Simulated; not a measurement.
Records of electronic-structure calculations.

## Lattice dynamics of SrBe (built on the sites of a database entry of SrMg)

It takes space group Pm-3m (No. 221, cubic). Conventional cell: a = 3.699 Å, b = 3.699 Å, c = 3.699 Å, α = 90.00°, β = 90.00°, γ = 90.00°. Nearest to Sr lie 8 Be at 3.20 Å. Be has 8 Sr at 3.20 Å nearest. Farther neighbours are not listed.

```xyz
2
Lattice="3.6989 0.0000 0.0000 0.0000 3.6989 0.0000 0.0000 0.0000 3.6989" Properties=species:S:1:pos:R:3 pbc="T T T"
Sr    1.8495    1.8495    1.8495
Be    0.0000    0.0000    0.0000
```

- method: DFT PBEsol, scalar-relativistic, plane waves, norm-conserving pseudopotentials
- program: unnamed code
- settings of one run: cutoff 1197.3 eV, 12×12×12 k-mesh, 4×4×4 q-mesh, Methfessel-Paxton occupations, smearing width 0.15 eV
- cost: 4 runs, 8.3 min in all on 4 threads of Arm Neoverse V2, shared host (the runs of this entry)
- notes: The structure was built from a prototype and need not be the compound’s stable phase. With no gap, or one that is small against the smearing, the frequencies hang on the k mesh and the smearing, most of all near Kohn anomalies. The starting cell was built on a prototype and not taken from a measurement, so the phase need not exist. These are harmonic frequencies at zero temperature: anharmonic shifts, linewidths and thermal expansion are left out.
- space group after relaxation (within 0.01 Å): Pm-3m
- volume per atom: 25.3 Å³
- electronic character: no gap on this mesh
- highest optical mode at the zone centre (no LO-TO term): 295 cm⁻¹
- lowest optical zone-centre mode: 295 cm⁻¹
- lowest mode on the q mesh (acoustic modes at Γ apart): 32.9 cm⁻¹
- highest frequency on the path or at a solved wavevector: 309 cm⁻¹
- zero-point energy per atom: 30.8 meV
- heat capacity at 300 K: 23.4 J/(mol atoms K)
- vibrational entropy at 300 K: 35.3 J/(mol atoms K)
- Debye temperature (second moment): 346 K
- imaginary modes on the 4×4×4 q mesh: none

The structure is a minimum as far as tested: no mode is imaginary at the 10 irreducible wavevectors of the 4×4×4 mesh, and the softest away from the acoustic zeros lies at 33 cm⁻¹. The optical modes at Γ form one degenerate level at 295 cm⁻¹.

[Logs are printed without paths, hosts, clocks, repeated set-up lines and the standing remarks that a program may print on its own settings, such as how far it seeks lower states.]

[Hosts, paths, dates, database ids (printed as entryN), source tags and the programs' standing remarks are cut or masked in the printed files.]
